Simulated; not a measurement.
# Photoemission of F on a SiC sheet in every 14 sites, part 4 of 4

What would XPS and angle-resolved spectra of F on a SiC sheet in every 14 sites look like?

DFT, PBE, plane-wave PAW, default files, scalar-relativistic.

So far: Starting point; The plain sheet; Relaxing the atoms; Bands, DOS and potential.

In doubt: the core-hole state may not be the lowest (step 5), which bears on core levels.

### Step 4. Bands, DOS and potential (continued)

How the area divides among the shells (%):

```tsv
shell	21.2 eV	40.8 eV	60 eV	1486.7 eV	5950 eV
F 2s	0.0	2.2	5.2	29.0	28.3
F 2p	10.1	30.9	37.9	4.2	0.8
Si 3s	0.8	3.3	4.2	32.8	48.7
Si 3p	1.6	3.0	6.3	7.8	2.3
C 2s	4.0	12.0	13.9	25.1	19.7
C 2p	83.5	48.7	32.6	1.1	0.2
```

Cross sections used, in Mb an electron:

```tsv
shell	21.2 eV	40.8 eV	60 eV	1486.7 eV	5950 eV
F 2s	-	0.25	0.35	0.0014	3.0e-5
F 2p	2.0	1.6	1.1	1.3e-4	6.9e-7
Si 3s	0.13	0.19	0.15	5.3e-4	1.6e-5
Si 3p	0.15	0.14	0.13	8.8e-5	7.5e-7
C 2s	0.58	0.56	0.38	3.1e-4	5.1e-6
C 2p	2.7	0.84	0.33	9.8e-6	4.0e-8
```

States with weight above 0.08 nearest the zero at Γ of the zone, within the window kept, -10.0 to 4.5 eV (levels that the program groups as degenerate share a row):

```tsv
E (eV)	weight, total	spin
-1.41	0.11	down
-1.41	0.11	up
-1.23	0.35	down
-1.23	0.35	down
-1.23	0.35	up
-1.23	0.35	up
-0.92	0.51	down
-0.92	0.51	up
-0.92	0.51	down
-0.92	0.51	up
```

The largest force component on a free atom is 0.009 eV/Å, so the atoms are at rest for these settings too. The starting moments died away, so the state found is non-magnetic. At the Fermi level the DOS is 4.48 states/eV a cell, and on the broadened curves C 2p holds 88 % of the total there.

### Step 5. Core levels by total-energy differences

XPS shifts tell sites apart. Each chosen atom gets a core hole in a self-consistent pass of its own.

input.yaml reads:

```yaml
crystal:
  lattice:
    - [7.7375, 2.6803486247, 0.0]
    - [-6.19, 5.3606972494, 0.0]
    - [0.0, 0.0, 15.8226554987]
  atoms:
    - { symbol: F_h, position: [0.1902688796, 0.2377840599, 0.5798867005], spin: 0.3 }
    - { symbol: Si_h, position: [0.1903557334, 0.2378365228, 0.4765331391], spin: 0.3 }
    - { symbol: C, position: [0.0949523203, 0.6185492318, 0.4393422527] }
    - { symbol: C, position: [0.9529314537, 0.1900128584, 0.4457598663], spin: 0.3 }
    - { symbol: Si, position: [0.3338883453, 0.6653293829, 0.4395526072] }
    - { symbol: C, position: [0.8096572832, 0.7617132848, 0.4393461277] }
    - { symbol: C, position: [0.2382049155, 0.0482503997, 0.445771534], spin: 0.3 }
    - { symbol: C_h, position: [0.5237014143, 0.904508746, 0.4339417764] }
    - { symbol: Si, position: [0.6176762873, 0.5238625333, 0.4410903556] }
    - { symbol: Si_h, position: [0.0490750227, 0.8105239409, 0.44110152] }
    - { symbol: C, position: [0.6664892389, 0.3332582971, 0.439338206] }
    - { symbol: Si, position: [0.904339212, 0.3791391901, 0.4411051078] }
    - { symbol: Si, position: [0.4743417635, 0.094321977, 0.4395573742] }
    - { symbol: C_h, position: [0.3799632322, 0.4752704449, 0.4457827886], spin: 0.3 }
    - { symbol: Si_h, position: [0.762873728, 0.9538693633, 0.439554291] }
magnetization:
  spin_polarized: true
kpoints:
  mp_grid: { grid: [6, 6, 1] }
scf:
  occupations: { method: fermi_dirac, width: 0.03 }
  n_extra_bands: 13
hamiltonian:
  xc: pbe
  pseudopotentials: { kind: paw }
output:
  forces: true
  write_potential: true
  volumetric_format: []
  core_levels:
    shells: { F_h: "1s", C_h: "1s", Si_h: "2p" }
    counted_from: fermi_level
efield:
  axis: 3
  dipole_correction: true
```

The run is started by

```bash
dft run input.yaml --threads 4 --pin off --max-ram 12288MiB --backend cpu --events-out ev --progress --plain --runs-dir out
```

Numbers of over 12 decimals in the logs are rounded to 6 here.

The program printed:

```text
[...]
Crystal: 15 atoms, lattice volume = 918.818 Å³
Basis set: ecut = 420 eV, 17999 PW (Γ), exchange–correlation on 120×120×216 points (8 copies of the dense FFT grid, shifted against one another)
Bands: 45, of which v1, the nominal top of the filled ones, is band 32 counted from 1 (31 counted from 0)
Symmetry: 1 space group operations
k-points: 20 of 36 (time reversal used)
[...]
Starting moments: Σ|m| = 1.5 μB on 5 of 15 sites
[...]
SCF iter   1: F=—  HF=-7029.307049 eV  |F-HF|=—  |Δ(HF+E_count)|=         —  Δρ=3.55e-2 (↑3.37e-2 ↓3.55e-2)  dr2=5.96e1  dr2_m=1.53e-1  M=0.743 μB ∫|m|=0.814 μB  β_m=0.30  ethr=3.10e-3  p=-0.000 e·Å  D=-9.64e-10 V/Å  ΔV_dip=0.00 eV  dr2_dipole=1.68e-2  V_vac-E_F(+/−)=9.63/9.63 eV  ⟨swp⟩=9.9  Hψ=10541  notcnv=0
[...]
SCF iter  20: F=-7011.664514 eV  HF=-7011.664514 eV  |F-HF|=4.56e-10  |Δ(HF+E_count)|=   2.58e-9  Δρ=3.96e-8 (↑3.95e-8 ↓3.96e-8)  dr2=3.89e-11  dr2_m=6.16e-12  M=-0.000 μB ∫|m|=0.000 μB  ethr=1.00e-12  p=-0.219 e·Å  D=-4.31e-2 V/Å  ΔV_dip=0.68 eV  dr2_dipole=7.42e-13  V_vac-E_F(+/−)=5.93/5.25 eV  ⟨swp⟩=7.6  Hψ=11197  notcnv=0
SCF 1 converged in 20 iterations: F = -7011.664514 eV  dr2 = 3.89e-11
[...]
── core hole 1/6: 1s of F_h 0 ──
── 1s of F_h 0: 682.905 eV over the cell without the hole, in 12 iterations ──
── core hole 2/6: 2p of Si_h 1 ──
── 2p of Si_h 1: 99.145 eV over the cell without the hole, in 12 iterations ──
── core hole 3/6: 1s of C_h 7 ──
── 1s of C_h 7: 280.656 eV over the cell without the hole, in 12 iterations ──
── core hole 4/6: 2p of Si_h 9 ──
── 2p of Si_h 9: 98.857 eV over the cell without the hole, in 13 iterations ──
── core hole 5/6: 1s of C_h 13 ──
── 1s of C_h 13: 280.267 eV over the cell without the hole, in 12 iterations ──
── core hole 6/6: 2p of Si_h 14 ──
── 2p of Si_h 14: 98.855 eV over the cell without the hole, in 13 iterations ──
SCF converged after 20 iterations
Magnetization: -0.0001 μB (31.5000 up, 31.5000 down)
Absolute magnetization: 0.0001 μB (∫|ρ↑−ρ↓|, with the PAW one-centre terms)
[...]
Per-site moments (μB) at R_I (Å): [(-1.2296212359384828e-6, 0.674573), (8.740719174891806e-8, 0.674573), (-2.864556388466808e-6, 0.738324), (-6.544212069924063e-6, 0.733446), (1.1519680192802419e-7, 0.733435), (-2.989561897572428e-6, 0.738327), (-6.032917704753328e-6, 0.733443), (-1.2435991208813992e-6, 0.739667), (1.7061071710555714e-7, 0.735398), (1.6132671528550352e-7, 0.735431), (-2.834691145191662e-6, 0.738314), (1.7787406298265707e-7, 0.735406), (1.1754251653703826e-7, 0.733443), (-6.085042088630859e-6, 0.733435), (1.447979489742087e-7, 0.733446)]
Free energy (F): -7011.664514 eV
[...]
Internal energy: -7011.649902 eV  (E = F + TS)
E sigma→0 (E₀):  -7011.657208 eV
Entropy (-TS):   -0.014612 eV (-0.974 meV/atom)
Fermi energy:    -3.140691 eV
Dipole field:    D = -0.043053 V/Å  (p = -0.218612 e·Å, saw-weighted, corrected)
Work function:   Φ+ = 5.9348 eV   Φ− = 5.2535 eV
[...]
--- Forces (eV/Å), atoms counted from 1 ---
  atom   1  F_h      0.00050384     0.00076112     0.00773874
  atom   2  Si_h    -0.00046423    -0.00036206    -0.00675248
  atom   3  C       -0.00573533     0.00302786    -0.00140917
  atom   4  C        0.00769924     0.00395785     0.00059004
  atom   5  Si       0.00095097    -0.00338842    -0.00057364
  atom   6  C        0.00004394    -0.00570729    -0.00210808
  atom   7  C       -0.00718313     0.00268198     0.00031300
  atom   8  C_h      0.00000065    -0.00085504     0.00059163
  atom   9  Si       0.00157648     0.00119514     0.00343466
  atom  10  Si_h     0.00034871    -0.00040111     0.00203750
  atom  11  C        0.00478739     0.00361048    -0.00138814
  atom  12  Si      -0.00076643     0.00014040     0.00092254
  atom  13  Si      -0.00459950     0.00031790    -0.00166606
  atom  14  C_h     -0.00003059    -0.00855274    -0.00021500
  atom  15  Si_h     0.00286751     0.00357385    -0.00144963
  max |Σ_I F_I| component: 6.59e-5 eV/Å
--- Band table (eV; the first three rows and the last of 40) ---
  k-point 0 ↑: bands = [... 28 lower, -4.3706, -4.0647, -4.0646, -3.6433, 0.3185, 0.9207, 0.9208, 0.9311, ... 9 higher]
  k-point 1 ↑: bands = [... 28 lower, -4.3373, -3.9725, -3.9004, -3.4315, 0.2422, 0.4244, 0.4824, 0.8801, ... 9 higher]
  k-point 2 ↑: bands = [... 28 lower, -4.5063, -3.6536, -3.5468, -3.1646, -0.2264, 0.0082, 0.6783, 0.7108, ... 9 higher]
  k-point 19 ↓: bands = [... 28 lower, -4.6087, -3.5105, -3.3267, -3.1207, -0.3201, -0.2519, 0.5901, 0.9306, ... 9 higher]
--- Core levels from the Fermi level (as output.core_levels.counted_from types it; a hole's nearest image at 8.2 Å) ---
  atom         alike  shell      binding/eV   shift/eV difference/eV images/eV   SCF
  F_h 0            1     1s         682.905     +0.000       682.905         –    12
  Si_h 1           1     2p          99.145     +0.000        99.145         –    12
  C_h 7            1     1s         280.656     +0.000       280.656         –    12
  Si_h 9           1     2p          98.857     -0.288        98.857         –    13
  C_h 13           1     1s         280.267     -0.389       280.267         –    12
  Si_h 14          1     2p          98.855     -0.290        98.855         –    13
  the dataset of F_h with a 1s hole: scattering error 0.016 eV (0.001 eV in the local channel); free atom: scalar-relativistic, large and small components
  the dataset of Si_h with a 2p hole: scattering error 0.000 eV (0.000 eV in the local channel); free atom: scalar-relativistic, large and small components
  the two lines of Si_h's 2p: 2p1/2 +0.408 eV and 2p3/2 -0.204 eV off its levels, 1 : 2 in strength
  the dataset of C_h with a 1s hole: scattering error 0.003 eV (0.001 eV in the local channel); free atom: scalar-relativistic, large and small components
  F_h 0 1s: seeded_moment_not_kept, stability_check_not_made
  Si_h 1 2p: seeded_moment_not_kept, stability_check_not_made
  C_h 7 1s: seeded_moment_not_kept, stability_check_not_made
  Si_h 9 2p: seeded_moment_not_kept, stability_check_not_made
  C_h 13 1s: seeded_moment_not_kept, stability_check_not_made
  Si_h 14 2p: seeded_moment_not_kept, stability_check_not_made
```

Wall time 10 min (4 threads of Arm Neoverse V1, shared host); peak memory 2.4 GiB.

Each level is the free energy with the hole less that without it. The electron goes to the Fermi level, so the difference is a binding energy from E_F. The hole's nearest image is 8.2 Å away.

```tsv
atom	region	shell	level (eV)	shift (eV)	potential at nucleus, shift (V)	j lines (eV)	doubts
F1	outermost added atom	1s	682.90	-	+0.00	-	seeded moment not kept, stability check not made
Si2	1.6 Å from F1	2p	99.15	+0.29	+0.36	99.55 / 98.94	seeded moment not kept, stability check not made
C8	5.3 Å from F1	1s	280.66	+0.39	+0.19	-	seeded moment not kept, stability check not made
Si10	3.8 Å from F1	2p	98.86	+0.00	+0.01	99.27 / 98.65	seeded moment not kept, stability check not made
C14	2.8 Å from F1	1s	280.27	+0.00	+0.00	-	seeded moment not kept, stability check not made
Si15	3.8 Å from F1	2p	98.86	+0.00	+0.00	99.26 / 98.65	seeded moment not kept, stability check not made
```

Levels of p, d and f shells are means over their two j lines, weighted by degeneracy; the splitting comes from the atom's own solve. Shifts count from the last listed atom of each element. A higher potential at the nucleus binds core electrons more tightly, so that column is a rough initial-state shift.

The Si 2p lines of the listed atoms alone (other atoms of the cell aren't counted), as Gaussians 0.5 eV wide, no depth weighting. Intensity against Si 2p level; read off at these points:

```tsv
Si 2p level (eV)	intensity (%)
97.60	3.7e-4
97.80	0.0254
98.00	0.710
98.20	8.30
98.40	40.7
98.60	88.1
98.74	99.9
98.80	97.7
99.00	77.8
99.20	64.6
99.40	51.6
99.60	31.0
99.80	11.8
100.00	2.28
100.20	0.196
100.40	0.00703
```

The C 1s lines of the listed atoms alone (other atoms of the cell aren't counted), as Gaussians 0.3 eV wide, no depth weighting. Intensity against C 1s level; read off at these points:

```tsv
C 1s level (eV)	intensity (%)
279.70	0.00507
279.80	0.121
279.90	1.57
280.00	11.1
280.10	42.0
280.20	86.5
280.27	100.0
280.30	97.7
280.40	70.5
280.50	65.3
280.60	93.0
280.65	99.9
280.70	93.6
280.80	52.4
280.90	16.0
281.00	2.63
281.10	0.234
281.20	0.0113
281.30	2.9e-4
```

No moment survives the cycle: this start ends non-magnetic.

### Step 6. Without the dipole correction

Leaving out the dipole correction shows the spurious field between unlike faces.

input.yaml reads:

```yaml
crystal:
  lattice:
    - [7.7375, 2.6803486247, 0.0]
    - [-6.19, 5.3606972494, 0.0]
    - [0.0, 0.0, 15.8226554987]
  atoms:
    - { symbol: F, position: [0.1902688796, 0.2377840599, 0.5798867005], spin: 0.3 }
    - { symbol: Si, position: [0.1903557334, 0.2378365228, 0.4765331391], spin: 0.3 }
    - { symbol: C, position: [0.0949523203, 0.6185492318, 0.4393422527] }
    - { symbol: C, position: [0.9529314537, 0.1900128584, 0.4457598663], spin: 0.3 }
    - { symbol: Si, position: [0.3338883453, 0.6653293829, 0.4395526072] }
    - { symbol: C, position: [0.8096572832, 0.7617132848, 0.4393461277] }
    - { symbol: C, position: [0.2382049155, 0.0482503997, 0.445771534], spin: 0.3 }
    - { symbol: C, position: [0.5237014143, 0.904508746, 0.4339417764] }
    - { symbol: Si, position: [0.6176762873, 0.5238625333, 0.4410903556] }
    - { symbol: Si, position: [0.0490750227, 0.8105239409, 0.44110152] }
    - { symbol: C, position: [0.6664892389, 0.3332582971, 0.439338206] }
    - { symbol: Si, position: [0.904339212, 0.3791391901, 0.4411051078] }
    - { symbol: Si, position: [0.4743417635, 0.094321977, 0.4395573742] }
    - { symbol: C, position: [0.3799632322, 0.4752704449, 0.4457827886], spin: 0.3 }
    - { symbol: Si, position: [0.762873728, 0.9538693633, 0.439554291] }
magnetization:
  spin_polarized: true
kpoints:
  mp_grid: { grid: [6, 6, 1] }
scf:
  occupations: { method: fermi_dirac, width: 0.03 }
  n_extra_bands: 19
hamiltonian:
  xc: pbe
  pseudopotentials: { kind: paw }
output:
  forces: true
  write_potential: true
  volumetric_format: []
  dos:
    projected: true
    de: 0.05
    e_range: [-30, 12]
    method: { smearing: { sigma: 0.15, scheme: gaussian } }
```

The program printed:

```text
[...]
Crystal: 15 atoms, lattice volume = 918.818 Å³
Basis set: ecut = 420 eV, 17999 PW (Γ), exchange–correlation on 120×120×216 points (8 copies of the dense FFT grid, shifted against one another)
Bands: 51, of which v1, the nominal top of the filled ones, is band 32 counted from 1 (31 counted from 0)
Symmetry: 1 space group operations
[...]
k-points: 20 of 36 (time reversal used)
[...]
Starting moments: Σ|m| = 1.5 μB on 5 of 15 sites
[...]
SCF iter   1: F=—  HF=-7029.308169 eV  |F-HF|=—  |Δ(HF+E_count)|=         —  Δρ=3.54e-2 (↑3.36e-2 ↓3.54e-2)  dr2=5.94e1  dr2_m=1.53e-1  M=0.743 μB ∫|m|=0.815 μB  β_m=0.30  ethr=3.10e-3  ⟨swp⟩=9.6  Hψ=11709  notcnv=0  defer=74
[...]
SCF iter  19: F=-7011.670241 eV  HF=-7011.670241 eV  |F-HF|=7.64e-10  |Δ(HF+E_count)|=   1.17e-8  Δρ=1.09e-7 (↑1.09e-7 ↓8.86e-8)  dr2=2.24e-10  dr2_m=5.75e-11  M=0.000 μB ∫|m|=0.000 μB  ethr=3.20e-12  ⟨swp⟩=11.1  Hψ=12902  notcnv=0
SCF 1 converged in 19 iterations: F = -7011.670241 eV  dr2 = 2.24e-10
[...]
SCF converged after 19 iterations
Magnetization: 0.0002 μB (31.5001 up, 31.4999 down)
Absolute magnetization: 0.0002 μB (∫|ρ↑−ρ↓|, with the PAW one-centre terms)
[...]
Per-site moments (μB) at R_I (Å): [(3.275579783194408e-6, 0.674573), (-1.9173995865756018e-7, 0.674573), (8.078785922344554e-6, 0.738324), (2.3091639604986206e-5, 0.733446), (-4.932264738210794e-7, 0.733435), (7.849332519285466e-6, 0.738327), (2.382722095213318e-5, 0.733443), (7.070081452240411e-6, 0.739667), (-1.752356894326417e-7, 0.735398), (-1.8568747583240775e-7, 0.735431), (8.081077911580465e-6, 0.738314), (-1.5964496272596035e-7, 0.735406), (-4.804895504459382e-7, 0.733443), (2.3878774596040827e-5, 0.733435), (-4.4218026672048873e-7, 0.733446)]
Free energy (F): -7011.670241 eV
[...]
Internal energy: -7011.655645 eV  (E = F + TS)
E sigma→0 (E₀):  -7011.662943 eV
Entropy (-TS):   -0.014597 eV (-0.973 meV/atom)
Fermi energy:    -3.099006 eV
[...]
--- Forces (eV/Å), atoms counted from 1 ---
  atom   1  F      0.00050010     0.00075573     0.04381388
  atom   2  Si    -0.00045887    -0.00035274    -0.05218192
  atom   3  C     -0.00552018     0.00295857     0.00984921
  atom   4  C      0.00973566     0.00542001     0.01408202
  atom   5  Si     0.00023208    -0.00302445    -0.01317660
  atom   6  C     -0.00000185    -0.00548577     0.00914992
  atom   7  C     -0.00946508     0.00371289     0.01380475
  atom   8  C     -0.00000116    -0.00085779     0.01174396
  atom   9  Si     0.00235829     0.00119631    -0.00930228
  atom  10  Si    -0.00003895    -0.00107998    -0.01070022
  atom  11  C      0.00461099     0.00345937     0.00987013
  atom  12  Si    -0.00115933     0.00081620    -0.01181550
  atom  13  Si    -0.00392506     0.00075838    -0.01426888
  atom  14  C      0.00021881    -0.01104608     0.01327855
  atom  15  Si     0.00291156     0.00276878    -0.01405315
  max |Σ_I F_I| component: 9.39e-5 eV/Å
--- Band table (eV; the first three rows and the last of 40) ---
  k-point 0 ↑: bands = [... 28 lower, -4.3297, -4.0229, -4.0228, -3.6021, 0.3687, 0.9641, 0.9641, 0.9742, ... 15 higher]
  k-point 1 ↑: bands = [... 28 lower, -4.2958, -3.9304, -3.8584, -3.3901, 0.2852, 0.4748, 0.5255, 0.9236, ... 15 higher]
  k-point 2 ↑: bands = [... 28 lower, -4.4648, -3.6116, -3.5046, -3.1230, -0.1835, 0.0511, 0.7255, 0.7576, ... 15 higher]
  k-point 19 ↓: bands = [... 28 lower, -4.5669, -3.4684, -3.2844, -3.0789, -0.2772, -0.2091, 0.6333, 0.9733, ... 15 higher]
```

Wall time 2.1 min (4 threads); peak memory 2.4 GiB; 8.3 min of CPU time.

Residual by cycle:

cycle, log10 residual and a bar from the least value:
```
        1        1.8 ##############################
        3       -0.1 #########################
        4       -0.9 #######################
        6       -2.1 ####################
        8       -2.7 ##################
        9       -3.5 ################
       11       -5.0 ############
       12       -5.3 ###########
       14       -5.6 ###########
       16       -6.7 ########
       17       -7.8 #####
       19       -9.6
```

The run finished; it serves as a test, and its numbers are not taken as the result.

### Step 7. What came out

```yaml
work_function: 5.93 eV (other face 5.25 eV)
si_core_shifts_among_the_listed_atoms_from_the_last_listed_one: +0.00 to +0.29 eV
c_core_shifts_among_the_listed_atoms_from_the_last_listed_one: +0.00 to +0.39 eV
```

In words: The Fermi level of F on a SiC sheet in every 14 sites lies 5.93 eV (other face 5.25 eV) below the vacuum. Core shifts: Si +0.00 to +0.29 eV; C +0.00 to +0.39 eV. Among the sites run, the most bound Si 2p level is that of Si2 (1.6 Å from F1), bonded to 3 C and 1 F; the least bound, 0.29 eV shallower, that of Si15 (3.8 Å from F1), tied with Si10, bonded to 3 C. That is the order that electronegative neighbours give as a rule, though screening of the hole enters too. Among the sites run, the most bound C 1s level is that of C8 (5.3 Å from F1), bonded to 3 Si; the least bound, 0.39 eV shallower, that of C14 (2.8 Å from F1), bonded to 3 Si. At 21.2 eV the valence spectrum has its highest listed peaks within 10.8 eV at 0.4 eV (C 2p), 1.5 eV (C 2p), 2.6 eV (C 2p), 3.7 eV (C 2p) and 4.4 eV (C 2p). At 1486.7 eV the valence spectrum has its highest listed peaks within 13 eV at 7.2 eV (Si 3s), 10.7 eV (C 2s), 11.2 eV (C 2s), 11.8 eV (C 2s) and 12.2 eV (mixed, Si 3s leading), and the deeper F 2s line at 23.4 eV is higher still. The shell named is the one with most of the intensity, cross sections included, not always the one with most states there. In the main run, from 1486.7 eV towards hard X-rays the Si 3s share grows by 16 points, as its cross section falls more slowly with photon energy than those of the shells it gains on.

[Logs are printed without paths, hosts, clocks, repeated set-up lines and the standing remarks that a program may print on its own settings, such as how far it seeks lower states.]

[Hosts, paths, dates, database ids (printed as entryN), source tags and the programs' standing remarks are cut or masked in the printed files.]

[Maps of the electrostatic potential energy from the program leave out the sawtooth potential of an applied field or a dipole correction, so their vacuum need not be flat; work functions include it.]
